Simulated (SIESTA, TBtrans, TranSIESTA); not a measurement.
# Transport through 11 atomic layers of GaSb(001), Sb-terminated, between Mo(100) leads (relaxed at zero bias, lead layers held), part 3 of 4

Which level of theory is enough for the transmission of 11 atomic layers of GaSb(001), Sb-terminated, between Mo(100) leads (relaxed at zero bias, lead layers held)? The current runs along the third cell vector; the first and last atoms are layers of the leads.

SIESTA 5.4.2, TranSIESTA 5.4.2 and TBtrans 5.4.2; PBE, numerical atomic orbitals (DZP), PseudoDojo norm-conserving files converted to PSML; other levels are named step by step (the session's first sound run).

So far. Step 4 (Self-consistent junction, 0 V): The cycle met its tolerances with 299 electrons missing, so this case is not a sound solution and its transmission is not used. The charge balance is the check that shows it. Step 5 (Self-consistent junction, 0 V, case periodic cell): Counted from each run's Fermi level, the end layer's on-site energies lie 0.066 eV from those of the bulk electrode, a step that scatters a little.

**6. T(E) at 0 V**

This step: PBE, numerical atomic orbitals (DZP), PseudoDojo norm-conserving files converted to PSML; Hamiltonian of the periodic cell between leads' self-energies (TBtrans 5.4.2).

T(E) comes from the Green function of the saved Hamiltonian with both leads attached, energy by energy.

File TBT.fdf:

```
TS.Voltage 0 eV
TBT.HS DEV.TSHS
%block TBT.k
  12 0 0 0.0
  0 12 0 0.0
  0 0 1 0.0
%endblock TBT.k
%block TBT.Contour.line
  from -0.62 eV to 0.62 eV
  delta 0.04 eV
  method mid-rule
%endblock TBT.Contour.line
TBT.T.Bulk true
TBT.DOS.Gf true
TBT.T.Eig 0
TBT.Elecs.Eta 0.0001 eV
%include DEV.fdf
```

Launch:

```bash
> OMP_NUM_THREADS=1 mpirun -n 4 tbtrans TBT.fdf > periodic.tbt0.out
```

The program printed:

```text
[set-up: chosen lines alone; mixer, timer, moment and ruler lines and repeats of a warning are left out throughout]
                           *  WELCOME TO TBtrans  *
reinit: Reading from file TBT.fdf
reinit: System Label: DEV
tbt: Number of transport k-points = 74
tbt: Electronic temperature (reference)             =  300.0000 K
tbt: No applied bias
tbt:           >> Electrodes <<
tbt: >> Left
tbt:   Chemical shift                               =    0.000000 eV
tbt:   Electronic temperature                       =  300.000000 K
tbt:   Electrode self-energy imaginary Eta          =  0.1000E-03 eV
tbt: >> Right
tbt:   Chemical shift                               =    0.000000 eV
tbt:   Electronic temperature                       =  300.000000 K
tbt:   Electrode self-energy imaginary Eta          =  0.1000E-03 eV
ts:              >> TBtrans contour <<
 Left principal cell is extending out with 128 elements:
    Atom 7 connects with atom 1
    Orbital 122 connects with orbital 8
    Hamiltonian value: |H(122,7608)|@R=2 =  0.431E-06 eV
    Overlap          :  S(122,7608)|@R=2 = -0.528E-11
 Right principal cell is extending out with 128 elements:
    Atom 1 connects with atom 7
    Orbital 8 connects with orbital 122
    Hamiltonian value: |H(8,11522)|@R=-2 =  0.431E-06 eV
    Overlap          :  S(8,11522)|@R=-2 = -0.528E-11
Region (21): [A]-device
  [ 9 -- 29 ]
  [ 1 -- 8 ]
  [ 9 -- 14 ]
  [ 30 -- 37 ]
  [ 23 -- 29 ]
Region (4): [TRI] device region
tbt: [memory] sum of electrode and sparse: 20.637 MB
tbt: Estimated file size of DEV.TBT.nc: 6.092 MB
[...]
Currents (ensure entire Fermi function window):
Left -> Right, V [V] / I [A]:  0.00000     V /  0.00000     A
Left -> Right, V [V] / P [W]:  0.00000     V /  0.00000     W
```

It took 3.5 min on 4 MPI ranks of Arm Neoverse V2, shared host; peak memory 0.27 GiB.

This step gave:

* transmission at the Fermi level: 0.1153
* open channels of the lead: 3.318
* conductance: 0.1241 G₀
* conductance per area: 4.81e13 S/m²

One spin. Table of transmission by energy, zero at the Fermi level:

```
energy (eV)  transmission
     -0.600        0.0909
     -0.560        0.0818
     -0.520         0.111
     -0.480        0.0757
     -0.440        0.0780
     -0.400        0.0894
     -0.360         0.120
     -0.320        0.0990
     -0.280         0.149
     -0.240         0.191
     -0.200         0.191
     -0.160         0.186
     -0.120         0.172
     -0.080         0.142
     -0.040         0.147
      0.000         0.115
      0.040         0.111
      0.080         0.110
      0.120         0.107
      0.160         0.105
      0.200         0.122
      0.240         0.126
      0.280         0.116
      0.320         0.120
      0.360         0.129
      0.400         0.136
      0.440         0.147
      0.480         0.158
      0.520         0.153
      0.560         0.143
      0.600         0.144
```

At the mean Fermi level; k in fractions of b1, b2. Transmission by k, the first 40 of 74 rows:

```csv
k1,k2,weight,t
-0.4167,0,0.01389,0.005667
-0.3333,0,0.01389,0.05021
-0.25,0,0.01389,0.8814
-0.1667,0,0.01389,0.5406
-0.08333,0,0.01389,0.3731
0,0,0.006944,0.01507
0.5,0,0.006944,1.42e-7
-0.4167,0.08333,0.01389,0.0123
-0.3333,0.08333,0.01389,0.01694
-0.25,0.08333,0.01389,0.09696
-0.1667,0.08333,0.01389,0.4668
-0.08333,0.08333,0.01389,1.021
0,0.08333,0.01389,0.3932
0.08333,0.08333,0.01389,1.021
0.1667,0.08333,0.01389,0.4668
0.25,0.08333,0.01389,0.09696
0.3333,0.08333,0.01389,0.01694
0.4167,0.08333,0.01389,0.0123
0.5,0.08333,0.01389,1.37e-8
-0.4167,0.1667,0.01389,1.98e-4
-0.3333,0.1667,0.01389,0.01244
-0.25,0.1667,0.01389,0.00234
-0.1667,0.1667,0.01389,0.006345
-0.08333,0.1667,0.01389,0.4761
0,0.1667,0.01389,0.5286
0.08333,0.1667,0.01389,0.4761
0.1667,0.1667,0.01389,0.006345
0.25,0.1667,0.01389,0.00234
0.3333,0.1667,0.01389,0.01244
0.4167,0.1667,0.01389,1.98e-4
0.5,0.1667,0.01389,4.37e-10
-0.4167,0.25,0.01389,2.75e-5
-0.3333,0.25,0.01389,3.80e-4
-0.25,0.25,0.01389,1.97e-5
-0.1667,0.25,0.01389,0.002743
-0.08333,0.25,0.01389,0.1026
0,0.25,0.01389,0.8592
0.08333,0.25,0.01389,0.1026
0.1667,0.25,0.01389,0.002743
0.25,0.25,0.01389,1.97e-5
```

Mulliken DOS an atom, one spin over height of the atomic layer and energy from the Fermi level.

Ten even steps from '0' (0.0 states/eV) to '9' (8.1 states/eV), each cell a mean:
```
0000000000000000
0000000000000000
0000000000000000
0000000000000000
0000000000000000
0000000000000000
0000000000000000
0000000000000000
0000000000000000
0000000000000000
0000000000000000
0100000000000100
0000000000000000
0000000000000000
0000000000000000
0100000000000000
0100000000000000
0100000000000200
0000000000000100
0000000000001900
0100000000000100
0100000000000100
```
Columns: height of the atomic layer (Å) from 7.12 to 31.2 (not evenly spaced); rows upwards: energy from the Fermi level (eV) from -0.6 to 0.6.

One spin. The open channels of the lead by energy, zero at the Fermi level:

energy (eV), open channels of the lead and a bar from the least value:
```
   -0.600       3.23 ###
   -0.560       3.12 ##
   -0.520       3.12 ##
   -0.480       3.01 
   -0.440       3.07 #
   -0.400       3.23 ###
   -0.360       3.32 ####
   -0.320       3.46 ######
   -0.280       3.35 #####
   -0.240       3.35 #####
   -0.200       3.29 ####
   -0.160       3.29 ####
   -0.120       3.18 ##
   -0.080       3.21 ###
   -0.040       3.32 ####
    0.000       3.32 ####
    0.040       3.37 #####
    0.080       3.29 ####
    0.120       3.49 #######
    0.160       3.82 ###########
    0.200       3.96 #############
    0.240       4.34 ###################
    0.280       4.43 ####################
    0.320       4.48 #####################
    0.360       4.54 #####################
    0.400       4.60 ######################
    0.440       4.60 ######################
    0.480       4.98 ############################
    0.520       5.09 #############################
    0.560       5.15 ##############################
    0.600       5.04 ############################
```

One spin; device region. The density of states, device by energy, zero at the Fermi level; read off at these points:

| energy (eV) | density of states, device (states/eV) |
| --- | --- |
| -0.600 | 6.23 |
| -0.560 | 8.54 |
| -0.480 | 28.5 |
| -0.440 | 7.25 |
| -0.360 | 17.3 |
| -0.320 | 5.30 |
| -0.280 | 9.30 |
| -0.240 | 4.53 |
| -0.200 | 5.33 |
| -0.160 | 6.40 |
| -0.080 | 4.95 |
| -0.040 | 11.9 |
| 0.000 | 4.89 |
| 0.040 | 7.26 |
| 0.080 | 4.87 |
| 0.160 | 6.54 |
| 0.200 | 5.83 |
| 0.240 | 5.54 |
| 0.320 | 4.58 |
| 0.360 | 4.63 |
| 0.440 | 4.91 |
| 0.480 | 5.20 |
| 0.560 | 6.07 |
| 0.600 | 6.31 |

The conductance is 0.124 G0. By hand: With G0 = 2e²/h = 77.48 µS, G = 0.124 × 77.48 µS = 9.62 µS, a resistance of 104 kΩ a cell. Per area that is a resistance of 0.0208 Ω µm².

**7. The junction at zero bias, case basis SZP, periodic cell**

This step: PBE, numerical atomic orbitals (SZP), PseudoDojo norm-conserving files converted to PSML; periodic run of the junction (SIESTA 5.4.2).

Changed here: basis SZP, periodic cell. A smaller basis is cheaper as a rule and a larger one more complete; the conductance shows what that is worth. The electrode was run again at this level first.

File DEV.fdf:

```
SystemLabel DEV
NumberOfAtoms 37
NumberOfSpecies 3
%block ChemicalSpeciesLabel
  1 42 Mo
  2 51 Sb
  3 31 Ga
%endblock ChemicalSpeciesLabel
LatticeConstant 1.0 Ang
%block LatticeVectors
  4.468915 0.000000 0.000000
  0.000000 4.468915 0.000000
  0.000000 0.000000 38.318510
%endblock LatticeVectors
AtomicCoordinatesFormat Ang
%block AtomicCoordinatesAndAtomicSpecies
  0.000000 0.000000 0.790000 1
  2.234457 2.234457 0.790000 1
  2.234457 0.000000 2.370000 1
  0.000000 2.234457 2.370000 1
  0.000000 0.000000 3.950000 1
  2.234457 2.234457 3.950000 1
  2.234457 0.000000 5.530000 1
  0.000000 2.234457 5.530000 1
  -0.000001 -0.000000 7.097716 1
  2.234458 2.234457 7.144767 1
  2.234457 -0.000000 8.609359 1
  0.000006 2.234460 8.594203 1
  -0.000000 0.000000 10.363933 2
  2.234457 -0.000000 12.128811 3
  2.234457 2.234457 13.694893 2
  -0.000000 2.234457 15.278515 3
  -0.000000 -0.000000 16.827379 2
  2.234457 -0.000000 18.368825 3
  2.234457 2.234457 19.910307 2
  -0.000000 2.234458 21.458131 3
  -0.000002 0.000000 23.040405 2
  2.234455 -0.000001 24.602930 3
  2.234457 2.234458 26.371718 2
  2.234452 -0.000001 28.134730 1
  -0.000002 2.234457 28.146744 1
  -0.000003 -0.000001 29.597267 1
  2.234456 2.234457 29.639812 1
  2.234457 -0.000001 31.217193 1
  -0.000001 2.234457 31.210775 1
  0.000000 0.000000 32.788510 1
  2.234457 2.234457 32.788510 1
  2.234457 0.000000 34.368510 1
  0.000000 2.234457 34.368510 1
  0.000000 0.000000 35.948510 1
  2.234457 2.234457 35.948510 1
  2.234457 0.000000 37.528510 1
  0.000000 2.234457 37.528510 1
%endblock AtomicCoordinatesAndAtomicSpecies
XC.Functional GGA
XC.Authors PBE
PAO.BasisSize SZP
PAO.EnergyShift 0.01 Ry
PAO.SplitNorm 0.15
Mesh.Cutoff 300 Ry
ElectronicTemperature 300 K
Spin non-polarized
MaxSCFIterations 200
SCF.MustConverge true
SCF.DM.Tolerance 0.0001
SCF.H.Tolerance 0.001 eV
SCF.Mixer.Method Pulay
SCF.Mixer.Weight 0.05
SCF.Mixer.History 10
WriteMullikenPop 1
%block kgrid.MonkhorstPack
  6 0 0 0.0
  0 6 0 0.0
  0 0 2 0.0
%endblock kgrid.MonkhorstPack
%block TS.Elecs
  Left
  Right
%endblock TS.Elecs
%block TS.Elec.Left
  HS ELEC.TSHS
  DM-init bulk
  chemical-potential Left
  semi-inf-direction -A3
  electrode-position 1
  bulk true
  Eta 0.0001 eV
  Out-of-core true
  tbt.Out-of-core false
%endblock TS.Elec.Left
%block TS.Elec.Right
  HS ELEC.TSHS
  DM-init bulk
  chemical-potential Right
  semi-inf-direction +A3
  electrode-position end -1
  bulk true
  Eta 0.0001 eV
  Out-of-core true
  tbt.Out-of-core false
%endblock TS.Elec.Right
%block TS.ChemPots
  Left
  Right
%endblock TS.ChemPots
%block TS.ChemPot.Left
  mu V/2
  contour.eq
    begin
      C-Left
      T-Left
    end
%endblock TS.ChemPot.Left
%block TS.Contour.C-Left
  part circle
  from -80.0 eV + V/2 to -10 kT + V/2
  points 40
  method g-legendre
%endblock TS.Contour.C-Left
%block TS.Contour.T-Left
  part tail
  from prev to inf
  points 10
  method g-fermi
%endblock TS.Contour.T-Left
%block TS.ChemPot.Right
  mu -V/2
  contour.eq
    begin
      C-Right
      T-Right
    end
%endblock TS.ChemPot.Right
%block TS.Contour.C-Right
  part circle
  from -80.0 eV - V/2 to -10 kT - V/2
  points 40
  method g-legendre
%endblock TS.Contour.C-Right
%block TS.Contour.T-Right
  part tail
  from prev to inf
  points 10
  method g-fermi
%endblock TS.Contour.T-Right
TS.Elecs.Neglect.Principal true
TS.Contours.Eq.Pole 2.5 eV
%block TS.Contours.nEq
  neq
%endblock TS.Contours.nEq
%block TS.Contour.nEq.neq
  part line
  from -|V|/2 - 5 kT to |V|/2 + 5 kT
  delta 0.02 eV
  method mid-rule
%endblock TS.Contour.nEq.neq
Diag.ParallelOverK true
SaveElectrostaticPotential true
DM.UseSaveDM true
SolutionMethod diagon
TS.HS.Save true
```

Launch:

```bash
> OMP_NUM_THREADS=1 mpirun -n 4 siesta DEV.fdf > szp.scf0.out
```

The program printed:

```text
[...]
initatomlists: Number of atoms, orbitals, and projectors:     37   492   666
siesta: k-grid: Number of k-points = 46
Attempting to read DM from file... Failed...
InitMesh: MESH = 48 x 48 x 400 = 921600
[...]
iscf     Eharris(eV)        E_KS(eV)     FreeEng(eV)     dDmax    Ef(eV) dHmax(eV)
[...]
scf:   25   -74934.682478   -74934.682473   -74934.730404  0.000073 -3.575101  0.001813
   scf:   26   -74934.682477   -74934.682475   -74934.730404  0.000025 -3.575092  0.001713
   scf:   27   -74934.682478   -74934.682477   -74934.730406  0.000080 -3.575125  0.001466
   scf:   28   -74934.682476   -74934.682477   -74934.730406  0.000029 -3.575139  0.000520
[...]
SCF Convergence by DM+H criterion
max |DM_out - DM_in|         :     0.0000292085
max |H_out - H_in|      (eV) :     0.0005198595
SCF cycle converged after 28 iterations
siesta:         Total =  -74934.682477
siesta:         Fermi =      -3.575139
Job completed
```

Elapsed: 3.5 min, on 4 MPI ranks; peak memory 1.5 GiB.

Counted from each run's Fermi level, the end layer's on-site energies lie 0.058 eV from those of the bulk electrode, a step that scatters a little.

**8. T(E) at 0 V (run 2)**

This step: PBE, numerical atomic orbitals (SZP), PseudoDojo norm-conserving files converted to PSML; Hamiltonian of the periodic cell between leads' self-energies (TBtrans 5.4.2).

TBT.fdf is that of step 6.

Launch:

```bash
> OMP_NUM_THREADS=1 mpirun -n 4 tbtrans TBT.fdf > szp.tbt0.out
```

The program printed:

```text
[set-up: chosen lines alone; mixer, timer, moment and ruler lines and repeats of a warning are left out throughout]
                           *  WELCOME TO TBtrans  *
reinit: Reading from file TBT.fdf
reinit: System Label: DEV
tbt: Number of transport k-points = 74
tbt: Electronic temperature (reference)             =  300.0000 K
tbt: No applied bias
tbt:           >> Electrodes <<
tbt: >> Left
tbt:   Chemical shift                               =    0.000000 eV
tbt:   Electronic temperature                       =  300.000000 K
[...]
Overlap          :  S(85,5207)|@R=2 = -0.528E-11
 Right principal cell is extending out with 128 elements:
    Atom 1 connects with atom 7
    Orbital 7 connects with orbital 85
    Hamiltonian value: |H(7,7885)|@R=-2 =  0.431E-06 eV
    Overlap          :  S(7,7885)|@R=-2 = -0.528E-11
Region (21): [A]-device
  [ 9 -- 29 ]
  [ 1 -- 8 ]
  [ 9 -- 14 ]
  [ 30 -- 37 ]
  [ 23 -- 29 ]
Region (4): [TRI] device region
tbt: [memory] sum of electrode and sparse: 11.861 MB
tbt: Estimated file size of DEV.TBT.nc: 4.340 MB
[...]
Currents (ensure entire Fermi function window):
Left -> Right, V [V] / I [A]:  0.00000     V /  0.00000     A
Left -> Right, V [V] / P [W]:  0.00000     V /  0.00000     W
```

Elapsed: 70 s, on 4 MPI ranks; peak memory 0.23 GiB.

One spin. The transmission by energy, zero at the Fermi level:

| energy (eV) | transmission |
| --- | --- |
| -0.600 | 0.0810 |
| -0.560 | 0.0714 |
| -0.520 | 0.107 |
| -0.480 | 0.0631 |
| -0.440 | 0.0713 |
| -0.360 | 0.110 |
| -0.320 | 0.102 |
| -0.240 | 0.183 |
| -0.200 | 0.185 |
| -0.160 | 0.186 |
| -0.080 | 0.156 |
| -0.040 | 0.129 |
| 0.000 | 0.119 |
| 0.040 | 0.116 |
| 0.080 | 0.113 |
| 0.160 | 0.0939 |
| 0.200 | 0.102 |
| 0.240 | 0.112 |
| 0.320 | 0.107 |
| 0.360 | 0.117 |
| 0.440 | 0.139 |
| 0.480 | 0.152 |
| 0.560 | 0.143 |
| 0.600 | 0.147 |

The conductance is 0.124 G0, within 0.5 % of that of the case periodic cell. The thermopower is positive, since T(E) falls through the Fermi level. Per area that is a resistance of 0.0209 Ω µm².

**9. Self-consistent junction, 0 V, case functional LDA, periodic cell**

This step: LDA, numerical atomic orbitals (DZP), PseudoDojo norm-conserving files converted to PSML; periodic run of the junction (SIESTA 5.4.2).

Changed here: functional LDA, periodic cell. The functional moves the levels of the channel against the Fermi level. The electrode was run again at this level first.

Changes to DEV.fdf since step 7:

```diff
@@ -54,5 +54,5 @@
 %endblock AtomicCoordinatesAndAtomicSpecies
-XC.Functional GGA
-XC.Authors PBE
-PAO.BasisSize SZP
+XC.Functional LDA
+XC.Authors PW92
+PAO.BasisSize DZP
 PAO.EnergyShift 0.01 Ry
```

Launch:

```bash
> OMP_NUM_THREADS=1 mpirun -n 4 siesta DEV.fdf > lda.scf0.out
```

The program printed:

```text
[...]
initatomlists: Number of atoms, orbitals, and projectors:     37   692   666
siesta: k-grid: Number of k-points = 46
Attempting to read DM from file... Failed...
InitMesh: MESH = 48 x 48 x 400 = 921600
[...]
iscf     Eharris(eV)        E_KS(eV)     FreeEng(eV)     dDmax    Ef(eV) dHmax(eV)
[...]
scf:   30   -74955.361149   -74955.361150   -74955.414006  0.000024 -3.810360  0.001569
   scf:   31   -74955.361150   -74955.361150   -74955.414007  0.000012 -3.810370  0.001126
   scf:   32   -74955.361150   -74955.361150   -74955.414007  0.000022 -3.810404  0.001089
   scf:   33   -74955.361151   -74955.361150   -74955.414007  0.000013 -3.810417  0.000852
[...]
SCF Convergence by DM+H criterion
max |DM_out - DM_in|         :     0.0000127676
max |H_out - H_in|      (eV) :     0.0008516185
SCF cycle converged after 33 iterations
siesta:         Total =  -74955.361150
siesta:         Fermi =      -3.810417
Job completed
```

The job ended after 9 min (4 MPI ranks; peak memory 1.8 GiB).

Counted from each run's Fermi level, the end layer's on-site energies lie 0.067 eV from those of the bulk electrode, a step that scatters a little. The largest force on an atom between the electrode layers is 0.43 eV/Å.

**10. T(E) at 0 V (run 3)**

This step: LDA, numerical atomic orbitals (DZP), PseudoDojo norm-conserving files converted to PSML; Hamiltonian of the periodic cell between leads' self-energies (TBtrans 5.4.2).

TBT.fdf is that of step 8.

Launch:

```bash
> OMP_NUM_THREADS=1 mpirun -n 4 tbtrans TBT.fdf > lda.tbt0.out
```

The program printed:

```text
[set-up: chosen lines alone; mixer, timer, moment and ruler lines and repeats of a warning are left out throughout]
                           *  WELCOME TO TBtrans  *
reinit: Reading from file TBT.fdf
reinit: System Label: DEV
tbt: Number of transport k-points = 74
tbt: Electronic temperature (reference)             =  300.0000 K
tbt: No applied bias
tbt:           >> Electrodes <<
tbt: >> Left
tbt:   Chemical shift                               =    0.000000 eV
tbt:   Electronic temperature                       =  300.000000 K
[...]
tbt:   Electronic temperature                       =  300.000000 K
tbt:   Electrode self-energy imaginary Eta          =  0.1000E-03 eV
ts:              >> TBtrans contour <<
 Left principal cell is perfect!
 Right principal cell is perfect!
Region (21): [A]-device
  [ 9 -- 29 ]
  [ 1 -- 8 ]
  [ 9 -- 14 ]
  [ 30 -- 37 ]
  [ 23 -- 29 ]
Region (4): [TRI] device region
tbt: [memory] sum of electrode and sparse: 20.370 MB
tbt: Estimated file size of DEV.TBT.nc: 6.092 MB
[...]
Currents (ensure entire Fermi function window):
Left -> Right, V [V] / I [A]:  0.00000     V /  0.00000     A
Left -> Right, V [V] / P [W]:  0.00000     V /  0.00000     W
```

Elapsed: 3.4 min, on 4 MPI ranks; peak memory 0.27 GiB.

One spin. Table of transmission by energy, zero at the Fermi level:

```
energy (eV)  transmission
     -0.600         0.104
     -0.560         0.124
     -0.520         0.139
     -0.480         0.104
     -0.440        0.0911
     -0.360         0.129
     -0.320         0.110
     -0.240         0.201
     -0.200         0.205
     -0.160         0.201
     -0.080         0.143
     -0.040         0.129
      0.000         0.121
      0.040         0.118
      0.080         0.120
      0.160         0.125
      0.200         0.144
      0.240         0.137
      0.320         0.131
      0.360         0.140
      0.440         0.166
      0.480         0.173
      0.560         0.160
      0.600         0.160
```

The conductance is 0.125 G0, 0.89 % over that of the case periodic cell. Per area that is a resistance of 0.0206 Ω µm².

(Part 3 of 4 ends here.)

[Logs are printed without paths, hosts, clocks, repeated set-up lines and the standing remarks that a program may print on its own settings, such as how far it seeks lower states.]

[Hosts, paths, dates, database ids (printed as entryN), source tags and the programs' standing remarks are cut or masked in the printed files.]

[The hand estimate by Mott's formula is printed only where it lies within 25 % of the full integral.]
